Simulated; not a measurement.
## NaF/CaO: short-period superlattices

Aim: gap, minibands and decay constants of NaF/CaO superlattices of several periods. The crystals are NaF rock salt(001) and CaO rock salt(001), on a common net of side 3.323 Å (+0.0 % and -2.7 % against typed lattice constants near PBE's). Layer spacings come from each crystal relaxed along the normal on that net, and the joins take the mean spacing. The stacks are then relaxed. The first steps treat the bulk crystals alone.

Calculated with an electronic-structure code; PBE DFT, plane waves, PAW files, in the first sound run; inputs show where later runs differ.

## Step 1: The structure

It takes space group Fm-3m (No. 225, cubic). The conventional cell has a = 4.700 Å, b = 4.700 Å, c = 4.700 Å, α = 90.00°, β = 90.00°, γ = 90.00°. Nearest to F lie 6 Na at 2.35 Å. Na has 6 F at 2.35 Å nearest. Farther neighbours and most contacts between anions are not listed.

## Step 2: Relaxing along the normal, strain -0.0001, crystal NaF rock salt(001)

The crystal is held to the common net and relaxed along the normal.

Input file input.yaml:

```yaml
crystal:
  lattice:
    - [3.323, 0.0, 0.0]
    - [0.0, 3.323, 0.0]
    - [0.0, 0.0, 4.7003978326]
  atoms:
    - { symbol: F, position: [0.0, 0.0, 0.0] }
    - { symbol: Na, position: [0.5, 0.5, 0.0] }
    - { symbol: F, position: [0.5, 0.5, 0.5] }
    - { symbol: Na, position: [0.0, 0.0, 0.5] }
kpoints:
  mp_grid: { grid: [8, 8, 6] }
scf:
  occupations: { method: fixed }
  max_iter: 120
hamiltonian:
  xc: pbe
output: {}
relax:
  f_tol: 0.01
  max_steps: 40
  cell: { fix: [a, b, angles] }
```

Launch:

```console
$ dft run input.yaml --threads 4 --pin off --max-ram 10240MiB --backend cpu --events-out ev --progress --plain --runs-dir out
```

Numbers of over 12 decimals in the logs are rounded to 6 here.

Log:

```text
Engine: dft, aarch64-unknown-linux-gnu
Pseudopotentials: kind: paw
Pseudopotential: F, paw, valence charge 7, recommended cutoff 420 eV (normal), F.paw
Pseudopotential: Na, paw, valence charge 9, recommended cutoff 420 eV (normal), Na.paw
Functional definition: PBE
  parameter kappa = 0.804
  parameter beta = 0.066725
  exchange = pbe_x(kappa = kappa, mu = beta*pi^2/3)
  correlation = pbe_c(beta = beta)
Crystal: 4 atoms, lattice volume = 51.903 Å³
Basis set: ecut = 420 eV, 1023 PW (Γ), exchange–correlation on 48×48×64 points (8 copies of the dense FFT grid, shifted against one another)
Bands: 20, of which v1, the nominal top of the filled ones, is band 16 counted from 1 (15 counted from 0)
Symmetry: 32 space group operations
Space group: I4/mmm (ITA 139), of the structure as read, at distance tolerance 3.7e-5 Å
k-points: 60 of 384
Non-local potential: F, projectors of the file, l = 0: 2, l = 1: 2, l = 2: 1
Non-local potential: Na, projectors of the file, l = 0: 3, l = 1: 2, l = 2: 1
PAW form: soft (Blöchl's): semilocal exchange-correlation on the pseudo side does not see the compensation charge
PAW one-centre angular grid: F, 110 points (default); XC on 64 Gauss nodes
PAW one-centre angular grid: Na, 110 points (default); XC on 64 Gauss nodes
Initial density: superposition of atomic densities (neutral atoms: chi_scale 0, normalization atom), corrected by the library's trained network
Initial wavefunctions: pseudopotential atomic-orbital guess
Functional: x = pbe(κ = 0.804, μ = 0.219515), c = pbe(β = 0.066725)
SCF iter   1: F=—  HF=-4594.863252 eV  |F-HF|=—  |Δ(HF+E_count)|=         —  Δρ=5.15e-4  dr2=4.79e-5  ethr=1.77e-3  ⟨swp⟩=4.4  Hψ=4686  notcnv=0  defer=105
preconditioner: auto → none  [insulator: Δε(μ)=6.088 eV  Ē_g=23.066 eV  n_scr=14 (ndim 8)  ℏωp=27.3 eV  f_vac=0.128  ε∞_Penn≈2.4]
SCF iter   2: F=—  HF=-4594.862318 eV  |F-HF|=—  |Δ(HF+E_count)|=   9.34e-4  Δρ=2.90e-4  dr2=2.21e-5  ethr=1.50e-7  ⟨swp⟩=2.1  Hψ=2768  notcnv=0  defer=118
SCF iter   3: F=—  HF=-4594.862354 eV  |F-HF|=—  |Δ(HF+E_count)|=   3.66e-5  Δρ=1.33e-4  dr2=2.30e-6  ethr=6.92e-8  ⟨swp⟩=2.0  Hψ=1590  notcnv=0  defer=118
SCF iter   4: F=—  HF=-4594.862382 eV  |F-HF|=—  |Δ(HF+E_count)|=   2.73e-5  Δρ=4.36e-5  dr2=4.80e-7  ethr=7.18e-9  ⟨swp⟩=2.0  Hψ=2160  notcnv=0  defer=118
iter 5 did not close the SCF: its close was put off for the readings that it lacked (scf_convergence_deferred on its scf_iter line)
SCF iter   5: F=-4594.862385 eV  HF=-4594.862385 eV  |F-HF|=1.51e-8  |Δ(HF+E_count)|=   2.98e-6  Δρ=9.97e-6  dr2=1.99e-8  ethr=1.50e-9  ⟨swp⟩=2.1  Hψ=2014  notcnv=0  defer=119
SCF iter   6: F=-4594.862385 eV  HF=-4594.862385 eV  |F-HF|=5.73e-11  |Δ(HF+E_count)|=   1.46e-9  Δρ=1.97e-6  dr2=6.91e-10  ethr=6.22e-11  ⟨swp⟩=2.0  Hψ=3605  notcnv=0
SCF 1 converged in 6 iterations: F = -4594.862385 eV  dr2 = 6.91e-10
  greatest PAW one-centre occupation: 0.999 electrons in one spin orbital (limit 2), on the Na atom at site 3 (counted from 0), in its partial waves of l = 0
relax step   1: F+E_penalty+E_count = -4594.86238468 eV  Δ(F+E_penalty+E_count) = +0.000e0 eV  max|allowed force component| = 2.233e-29 eV/Å  Δτ_max = 0.0000 Å  P = +0.042 GPa  Ω = 51.903 Å³  fix = [a, b, alpha, beta, gamma]  reactions: a +0.047, b +0.047 GPa  (6 SCF iters, dr2 threshold 1.00e-7 eV, accepted)
Initial density: handed on by an earlier stage of this run
Initial wavefunctions: pseudopotential atomic-orbital guess (no wavefunctions were taken with the density)
iter 1 solved again at ethr=2.05e-8 eV; its pass at ethr=3.10e-3 eV (dr2=6.56e-6 eV) is discarded
SCF iter   1: F=—  HF=-4594.862657 eV  |F-HF|=—  |Δ(HF+E_count)|=         —  Δρ=3.81e-5  dr2=2.73e-7  ethr=2.05e-8  ⟨swp⟩=3.0  Hψ=8008  notcnv=0  defer=116
preconditioner: auto → none  [insulator: Δε(μ)=6.092 eV  Ē_g=23.066 eV  n_scr=14 (ndim 8)  ℏωp=27.3 eV  f_vac=0.133  ε∞_Penn≈2.4]
SCF iter   2: F=—  HF=-4594.862385 eV  |F-HF|=—  |Δ(HF+E_count)|=   2.73e-4  Δρ=3.52e-5  dr2=3.61e-7  ethr=8.53e-10  ⟨swp⟩=3.0  Hψ=2440  notcnv=0  defer=60
SCF iter   3: F=—  HF=-4594.862385 eV  |F-HF|=—  |Δ(HF+E_count)|=   6.86e-8  Δρ=1.41e-5  dr2=4.03e-8  ethr=8.53e-10  ⟨swp⟩=2.0  Hψ=1525  notcnv=0  defer=60
SCF iter   4: F=—  HF=-4594.862385 eV  |F-HF|=—  |Δ(HF+E_count)|=   1.43e-8  Δρ=9.79e-6  dr2=1.85e-8  ethr=1.26e-10  ⟨swp⟩=1.0  Hψ=1200  notcnv=0  defer=60
SCF iter   5: F=—  HF=-4594.862385 eV  |F-HF|=—  |Δ(HF+E_count)|=   8.58e-9  Δρ=7.13e-6  dr2=9.54e-9  ethr=5.80e-11  ⟨swp⟩=1.0  Hψ=1200  notcnv=0  defer=60
SCF iter   6: F=—  HF=-4594.862385 eV  |F-HF|=—  |Δ(HF+E_count)|=   1.01e-8  Δρ=2.24e-6  dr2=9.51e-10  ethr=2.98e-11  ⟨swp⟩=3.0  Hψ=2154  notcnv=0  defer=61
SCF iter   7: F=—  HF=-4594.862385 eV  |F-HF|=—  |Δ(HF+E_count)|=  7.40e-10  Δρ=1.24e-6  dr2=2.90e-10  ethr=2.97e-12  ⟨swp⟩=2.0  Hψ=1759  notcnv=0  defer=61
SCF iter   8: F=—  HF=-4594.862385 eV  |F-HF|=—  |Δ(HF+E_count)|=  2.66e-10  Δρ=5.17e-7  dr2=5.02e-11  ethr=1.00e-12  ⟨swp⟩=2.4  Hψ=2018  notcnv=0  defer=61
SCF iter   9: F=-4594.862385 eV  HF=-4594.862385 eV  |F-HF|=2.73e-12  |Δ(HF+E_count)|=  5.00e-11  Δρ=1.73e-7  dr2=5.62e-12  ethr=1.00e-12  ⟨swp⟩=3.6  Hψ=3447  notcnv=0
SCF 2 converged in 9 iterations: F = -4594.862385 eV  dr2 = 5.62e-12
relax step   2: F+E_penalty+E_count = -4594.86238468 eV  Δ(F+E_penalty+E_count) = -4.129e-10 eV  max|allowed force component| = 4.467e-29 eV/Å  Δτ_max = 0.0000 Å  P = +0.042 GPa  Ω = 51.903 Å³  fix = [a, b, alpha, beta, gamma]  reactions: a +0.047, b +0.047 GPa  stress off target by 3.34e-2 GPa on what of the cell is left free  SCF on the basis re-selected at this cell (its energy is not comparable with the rows above)  (9 SCF iters)
basis re-selected at this cell: Δ(F+E_penalty+E_count) = -4.129e-10 eV, ΔP = -0.000 GPa vs the last step (what re-selecting the basis moved, of the pressure what is left beyond the Pulay correction that the steps carried, after the strain that the cell walked since its last selection, with what the two solves' SCF thresholds leave and, on support functions, any second-order correction that the steps lacked; it is no  [...]
SCF converged after 9 iterations
Free energy (F): -4594.862385 eV
Harris-Foulkes:  -4594.862385 eV  (|F-HF|=2.73e-12)
Internal energy: -4594.862385 eV  (E = F + TS)
E sigma→0 (E₀):  -4594.862385 eV
Fermi energy:    0.714147 eV
--- Per-component energies (eV) ---
  E_band       = -478.058995
  E_kinetic    = 657.604426
  E_local      = -3437.371406  (includes V_loc(G=0)·N_el)
  E_nonlocal   = 377.185799
  E_hartree    = 1221.939446
  E_xc         = -240.161245
  E_vxc        = -308.032936  (∫ρ·V_xc dr)
  E_paw        = -927.177142  (= ΣΔE_a)
  E_vpaw       = -211.327954  (= ΣTr[D̂ρ^β])
  E_aug_tail   = 0.004210  (compensation charges beyond the density's cutoff)
  E_ewald      = -2246.886473
  E_smearing   = -0.000000  (= −TS)
  E_closure    = 0.000000  (closes the sum)
  Σ components = -4594.862385   (vs F -4594.862385, Δ=0.00e0)
--- Forces (eV/Å), atoms counted from 1 ---
  atom   1  F     -0.00000000    -0.00000000     0.00000000
  atom   2  Na    -0.00000000    -0.00000000    -0.00000000
  atom   3  F     -0.00000000    -0.00000000    -0.00000000
  atom   4  Na    -0.00000000    -0.00000000    -0.00000000
  max |Σ_I F_I| component: 6.46e-28 eV/Å
--- Stress (GPa, compression-positive) ---
        0.046707       0.000000      -0.000000
        0.000000       0.046707       0.000000
       -0.000000       0.000000       0.033396
  P = ⅓ Tr σ = 0.0423 GPa (0.423 kbar)
--- Relaxed structure (1 steps of the walk, 1 accepted, 1 SCFs on fresh bases) ---
  F+E_penalty+E_count = -4594.86238468 eV   max|allowed force component| = 4.467e-29 eV/Å   (the final SCF, on the basis selected at the relaxed cell)
  cell:  # Å, volume = 51.9033 Å³
    - [3.323, 0.0, 0.0]
    - [0.0, 3.323, 0.0]
    - [0.0, 0.0, 4.7003978326]
  atoms:
    - { symbol: F, position: [0.0, 0.0, 0.0] }
    - { symbol: Na, position: [0.500000, 0.500000, 0.0] }
    - { symbol: F, position: [0.500000, 0.500000, 0.500000] }
    - { symbol: Na, position: [0.0, 0.0, 0.500000] }
```

It took 1.3 s on 4 threads of Arm Neoverse V2, shared host; peak memory 0.34 GiB.

Little changed from the start: no atom moved by 0.005 Å and no cell edge by 0.1 %.

This step gave:

* free energy: -4594.8624 eV
* Fermi energy: 0.7141 eV
* pressure: 0.04227 GPa

## Step 3: Band edges, strain -0.0001, crystal NaF rock salt(001)

The band edges of this cell are searched, off the mesh as well.

input.yaml, the sections that differ from step 2:

```yaml
kpoints:
  mp_grid: { grid: [8, 8, 6] }
  band_path: { path: [VBM, CBM], npoints: 24 }
output:
  eigenvalues: true
checkpoint:
  write: NaF.run
  compress: false
  write_wavefunctions: false
# crystal, scf, hamiltonian: as in step 2
# relax: removed
```

Log:

```text
[...]
Crystal: 4 atoms, lattice volume = 51.903 Å³
Basis set: ecut = 420 eV, 1023 PW (Γ)
Bands: 20, of which v1, the nominal top of the filled ones, is band 16 counted from 1 (15 counted from 0)
Symmetry: 32 space group operations
[...]
k-points: 60 of 384
[...]
SCF iter   1: F=—  HF=-4594.863278 eV  |F-HF|=—  |Δ(HF+E_count)|=         —  Δρ=5.17e-4  dr2=4.87e-5  ethr=1.77e-3  ⟨swp⟩=4.4  Hψ=4687  notcnv=0  defer=106
[...]
SCF iter   6: F=-4594.862681 eV  HF=-4594.862681 eV  |F-HF|=1.16e-10  |Δ(HF+E_count)|=   3.24e-9  Δρ=1.50e-6  dr2=3.87e-10  ethr=3.83e-11  ⟨swp⟩=4.1  Hψ=4842  notcnv=0
SCF 1 converged in 6 iterations: F = -4594.862681 eV  dr2 = 3.87e-10
[...]
NSCF: frozen V_eff on 40 k-points
[...]
SCF converged after 6 iterations
Free energy (F): -4594.862681 eV
[...]
Internal energy: -4594.862681 eV  (E = F + TS)
E sigma→0 (E₀):  -4594.862681 eV
Fermi energy:    0.713896 eV
[...]
--- Band table (eV; the first three rows and the last of 60) ---
  k-point 0: bands = [... 12 lower, 0.3305, 0.7130, 0.7139, 0.7139, 6.8059, 13.5211, 13.8873, 13.9248]
  k-point 1: bands = [... 12 lower, 0.3539, 0.5564, 0.6857, 0.6857, 7.1282, 12.0802, 14.0720, 15.4754]
  k-point 2: bands = [... 12 lower, 0.4194, 0.4194, 0.6107, 0.6107, 7.9807, 10.5593, 14.6245, 16.7969]
  k-point 59: bands = [... 12 lower, -0.1107, -0.1107, 0.1791, 0.1791, 13.6600, 13.6600, 13.6600, 13.6600]
```

Elapsed: 1.3 s, on 4 threads; peak memory 0.32 GiB.

Numbers from this step:

| Property | Result |
| --- | --- |
| free energy | -4594.8627 eV |
| Fermi energy | 0.7139 eV |
| gap on the k-mesh | 6.092 eV |
| gap on path | 6.092 eV, by band count; negative where bands overlap |
| edge places on path | 0, 0 1/A along the path |

Levels at VBM (eV): -1.21, -0.38, -0.38, 0.00, 0.00, 0.00, 6.09.

The searched edges give 6.09 eV, as on the mesh.

## Step 4: Relaxing along the normal, strain -0.027, crystal CaO rock salt(001)

System of this step: CaO. It takes space group I4/mmm (No. 139, tetragonal). The conventional cell has a = 3.323 Å, b = 3.323 Å, c = 4.921 Å, α = 90.00°, β = 90.00°, γ = 90.00°. Nearest to O lie 6 Ca at 2.35 to 2.46 Å. Ca has 6 O at 2.35 to 2.46 Å nearest. Farther neighbours and most contacts between anions are not listed.

The crystal is held to the common net and relaxed along the normal.

Input file input.yaml:

```yaml
crystal:
  lattice:
    - [3.323, 0.0, 0.0]
    - [0.0, 3.323, 0.0]
    - [0.0, 0.0, 4.9213978326]
  atoms:
    - { symbol: O, position: [0.0, 0.0, 0.0] }
    - { symbol: Ca, position: [0.5, 0.5, 0.0] }
    - { symbol: O, position: [0.5, 0.5, 0.5] }
    - { symbol: Ca, position: [0.0, 0.0, 0.5] }
kpoints:
  mp_grid: { grid: [8, 8, 6] }
scf:
  occupations: { method: fixed }
  max_iter: 120
hamiltonian:
  xc: pbe
output: {}
relax:
  f_tol: 0.01
  max_steps: 40
  cell: { fix: [a, b, angles] }
```

Log:

```text
[...]
Crystal: 4 atoms, lattice volume = 54.344 Å³
Basis set: ecut = 420 eV, 1073 PW (Γ), exchange–correlation on 48×48×72 points (8 copies of the dense FFT grid, shifted against one another)
Bands: 20, of which v1, the nominal top of the filled ones, is band 16 counted from 1 (15 counted from 0)
Symmetry: 32 space group operations
[...]
k-points: 60 of 384
[...]
SCF iter   1: F=—  HF=-4775.379352 eV  |F-HF|=—  |Δ(HF+E_count)|=         —  Δρ=7.37e-4  dr2=1.37e-4  ethr=1.77e-3  ⟨swp⟩=4.0  Hψ=5464  notcnv=0  defer=78
[...]
SCF iter   7: F=-4775.379415 eV  HF=-4775.379415 eV  |F-HF|=1.45e-8  |Δ(HF+E_count)|=   2.83e-7  Δρ=5.23e-6  dr2=1.70e-8  ethr=3.13e-10  ⟨swp⟩=3.0  Hψ=4258  notcnv=0
SCF 1 converged in 7 iterations: F = -4775.379415 eV  dr2 = 1.70e-8
[...]
relax step   1: F+E_penalty+E_count = -4775.37941470 eV  Δ(F+E_penalty+E_count) = +0.000e0 eV  max|allowed force component| = 2.632e-29 eV/Å  Δτ_max = 0.0000 Å  P = +4.718 GPa  Ω = 54.344 Å³  fix = [a, b, alpha, beta, gamma]  reactions: a +7.261, b +7.261 GPa  (7 SCF iters, dr2 threshold 1.00e-7 eV, accepted)
Crystal: 4 atoms, lattice volume = 54.257 Å³
[...]
SCF iter   3: F=-4775.379761 eV  HF=-4775.379761 eV  |F-HF|=1.32e-8  |Δ(HF+E_count)|=   8.07e-8  Δρ=7.66e-6  dr2=1.39e-8  ethr=1.05e-9  ⟨swp⟩=2.3  Hψ=4717  notcnv=0
SCF 2 converged in 3 iterations: F = -4775.379761 eV  dr2 = 1.39e-8
relax step   2: F+E_penalty+E_count = -4775.37976118 eV  Δ(F+E_penalty+E_count) = -3.465e-4 eV  max|allowed force component| = 6.483e-30 eV/Å  Δτ_max = 0.0000 Å  P = +4.891 GPa  Ω = 54.257 Å³  energy of the carried Pulay correction = +2.287e-4 eV  fix = [a, b, alpha, beta, gamma]  reactions: a +7.369, b +7.369 GPa  (3 SCF iters, dr2 threshold 3.36e-7 eV, accepted)
Crystal: 4 atoms, lattice volume = 54.238 Å³
[...]
SCF iter   4: F=-4775.379814 eV  HF=-4775.379814 eV  |F-HF|=1.43e-9  |Δ(HF+E_count)|=   1.21e-8  Δρ=3.17e-6  dr2=3.17e-9  ethr=3.30e-11  ⟨swp⟩=2.6  Hψ=4216  notcnv=0
SCF 3 converged in 4 iterations: F = -4775.379814 eV  dr2 = 3.17e-9
relax step   3: F+E_penalty+E_count = -4775.37981437 eV  Δ(F+E_penalty+E_count) = -5.319e-5 eV  max|allowed force component| = 1.617e-29 eV/Å  Δτ_max = 0.0000 Å  P = +4.928 GPa  Ω = 54.238 Å³  energy of the carried Pulay correction = +2.781e-4 eV  fix = [a, b, alpha, beta, gamma]  reactions: a +7.392, b +7.392 GPa  (4 SCF iters, dr2 threshold 1.06e-8 eV, accepted)
[...]
SCF iter   1: F=—  HF=-4775.379542 eV  |F-HF|=—  |Δ(HF+E_count)|=         —  Δρ=1.69e-5  dr2=2.76e-8  ethr=1.11e-6  ⟨swp⟩=2.3  Hψ=8195  notcnv=0  defer=115
eigensolver tolerance schedule: the retry pair's looser diagonalisation over-reported the residual by 12865.88 of it (diagonalisation noise at an unbounded share of the residual, at the tolerance the schedule requests for it); recorded, not acted on — ethr = c·dr2/N_el stays at c = 1.0e-1
[...]
SCF iter   2: F=—  HF=-4775.379556 eV  |F-HF|=—  |Δ(HF+E_count)|=   1.45e-5  Δρ=9.31e-6  dr2=7.91e-9  ethr=8.64e-11  ⟨swp⟩=3.1  Hψ=2829  notcnv=0  defer=80
[...]
SCF iter   5: F=-4775.379556 eV  HF=-4775.379556 eV  |F-HF|=5.18e-11  |Δ(HF+E_count)|=  3.78e-10  Δρ=3.48e-7  dr2=1.25e-11  ethr=1.00e-12  ⟨swp⟩=3.1  Hψ=4868  notcnv=0
SCF 4 converged in 5 iterations: F = -4775.379556 eV  dr2 = 1.25e-11
relax step   4: F+E_penalty+E_count = -4775.37955640 eV  Δ(F+E_penalty+E_count) = +2.580e-4 eV  max|allowed force component| = 1.987e-29 eV/Å  Δτ_max = 0.0000 Å  P = +4.919 GPa  Ω = 54.238 Å³  fix = [a, b, alpha, beta, gamma]  reactions: a +7.386, b +7.386 GPa  stress off target by 1.67e-2 GPa on what of the cell is left free  SCF on the basis re-selected at this cell (its energy is not comparable with the rows above)  (5 SCF iters)
basis re-selected at this cell: Δ(F+E_penalty+E_count) = +2.580e-4 eV, ΔP = -0.009 GPa vs the last step (what re-selecting the basis moved, of the pressure what is left beyond the Pulay correction that the steps carried, after the strain that the cell walked since its last selection, with what the two solves' SCF thresholds leave and, on support functions, any second-order correction that the steps lacked; it is no m [...]
SCF converged after 5 iterations
Free energy (F): -4775.379556 eV
[...]
Internal energy: -4775.379556 eV  (E = F + TS)
E sigma→0 (E₀):  -4775.379556 eV
Fermi energy:    7.991745 eV
[...]
--- Stress (GPa, compression-positive) ---
        7.386268      -0.000000      -0.000000
       -0.000000       7.386268      -0.000000
       -0.000000      -0.000000      -0.016666
  P = ⅓ Tr σ = 4.9186 GPa (49.186 kbar)
--- Relaxed structure (3 steps of the walk, 3 accepted, 1 SCFs on fresh bases) ---
[...]
cell:  # Å, volume = 54.2377 Å³
    - [3.323, 0, 0]
    - [0, 3.323, 0]
    - [0, 0, 4.911803]
  atoms:
    - { symbol: O, position: [0, 0, 0] }
    - { symbol: Ca, position: [0.500000, 0.500000, 0] }
    - { symbol: O, position: [0.500000, 0.500000, 0.5] }
    - { symbol: Ca, position: [0, 0, 0.5] }
```

Elapsed: 2.4 s, on 4 threads; peak memory 0.35 GiB; 8.3 s of CPU time.

Relaxation path:

```
step  energy less that of the first step (eV)  largest force component (eV/Å)  pressure (GPa)  volume (Å³)
   1                                   0.0000                          0.0000            4.72        54.34
   2                                  -0.0003                          0.0000            4.89        54.26
   3                                  -0.0004                          0.0000            4.93        54.24
  4*                                  -0.0001                          0.0000            4.92        54.24
```

Relaxation steps marked * repeat the geometry before them on a plane-wave basis chosen anew for their cell, so energy and pressure can jump there.

The run keeps the 32 symmetry operations that it works with, so distortions that break them were not tested.

```
conventional cell, symmetrised  before  after  change
                         a (Å)   3.323  3.323  +0.0 %
                         b (Å)   3.323  3.323  +0.0 %
                         c (Å)   4.921  4.912  -0.2 %
              volume (Å³/atom)   13.59  13.56  -0.2 %
```

The relaxed structure:

```xyz
4
Lattice="3.3230 0.0000 0.0000 0.0000 3.3230 0.0000 0.0000 0.0000 4.9118" Properties=species:S:1:pos:R:3 pbc="T T T"
O     0.0000    0.0000    0.0000
Ca    1.6615    1.6615    0.0000
O     1.6615    1.6615    2.4559
Ca    0.0000    0.0000    2.4559
```

Numbers from this step:

* free energy: -4775.3796 eV
* Fermi energy: 7.992 eV
* pressure: 4.919 GPa

The cell shrank by 0.2 % in volume.

(Continued in part 2 of 5.)

[Logs are printed without paths, hosts, clocks, repeated set-up lines and the standing remarks that a program may print on its own settings, such as how far it seeks lower states.]

[Hosts, paths, dates, database ids (printed as entryN), source tags and the programs' standing remarks are cut or masked in the printed files.]
